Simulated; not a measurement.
# Calculated records

```json
{"subject": "Mg(0001) + 1 layer Sc(0001) / 5.0 Å vacuum / Mg(0001): current against voltage", "lattice_ang": [[3.2093, 0.0, 0.0], [-1.6046, 2.7793, 0.0], [0.0, 0.0, 68.5955]], "atoms": [["Mg", 0.3333, 0.6667, 0.102], ["Mg", 0.6667, 0.3333, 0.14], ["Mg", 0.3333, 0.6667, 0.178], ["Mg", 0.6667, 0.3333, 0.216], ["Mg", 0.3333, 0.6667, 0.254], ["Mg", 0.6667, 0.3333, 0.2919], ["Mg", 0.3333, 0.6667, 0.3299], ["Mg", 0.6667, 0.3333, 0.3679], ["Mg", 0.3333, 0.6667, 0.4059], ["Mg", 0.6667, 0.3333, 0.4439], ["Sc", 0.3333, 0.6667, 0.4833], ["Mg", 0.3333, 0.6667, 0.5561], ["Mg", 0.6667, 0.3333, 0.5941], ["Mg", 0.3333, 0.6667, 0.6321], ["Mg", 0.6667, 0.3333, 0.6701], ["Mg", 0.3333, 0.6667, 0.7081], ["Mg", 0.6667, 0.3333, 0.746], ["Mg", 0.3333, 0.6667, 0.784], ["Mg", 0.6667, 0.3333, 0.822], ["Mg", 0.3333, 0.6667, 0.86], ["Mg", 0.6667, 0.3333, 0.898]], "method": "plane-wave DFT, PBE, PAW files; density and current solved under bias between two reservoirs (Landauer), atoms on ideal sites; PAW set soft_1 (and 1 further level or step)", "program": "unnamed code", "settings_of_one_run": "cutoff 420 eV, 7×7×1 k-mesh, Fermi-Dirac occupations, smearing width 0.1 eV, lead face Mg(0001), overlayer Sc(0001), overlayer layers 1, gap 5 A, plane to plane, PAW set soft 1", "cost": "1 run, 13 min in all on 4 threads of Arm Neoverse V1, shared host (the runs of this entry)", "notes": "The program’s warnings: xc potential rough in thin density. On every other k-point the current differs by up to 6.9 % (at 0.5 V), a sign, though no proof, that the mesh serves.", "results": {"conductance_at_0_v": "1.2e14 S/m²", "current_density_at_minus_1_v": "-1.07e14 A/m²", "current_density_at_minus_0p5_v": "-4.87e13 A/m²", "current_density_at_0p5_v": "5.32e13 A/m²", "current_density_at_1_v": "1.24e14 A/m²", "voltage_drop_at_1_v": "0.870 V"}}
```

[Logs are printed without paths, hosts, clocks, repeated set-up lines and the standing remarks that a program may print on its own settings, such as how far it seeks lower states.]

[Hosts, paths, dates, database ids (printed as entryN), source tags and the programs' standing remarks are cut or masked in the printed files.]
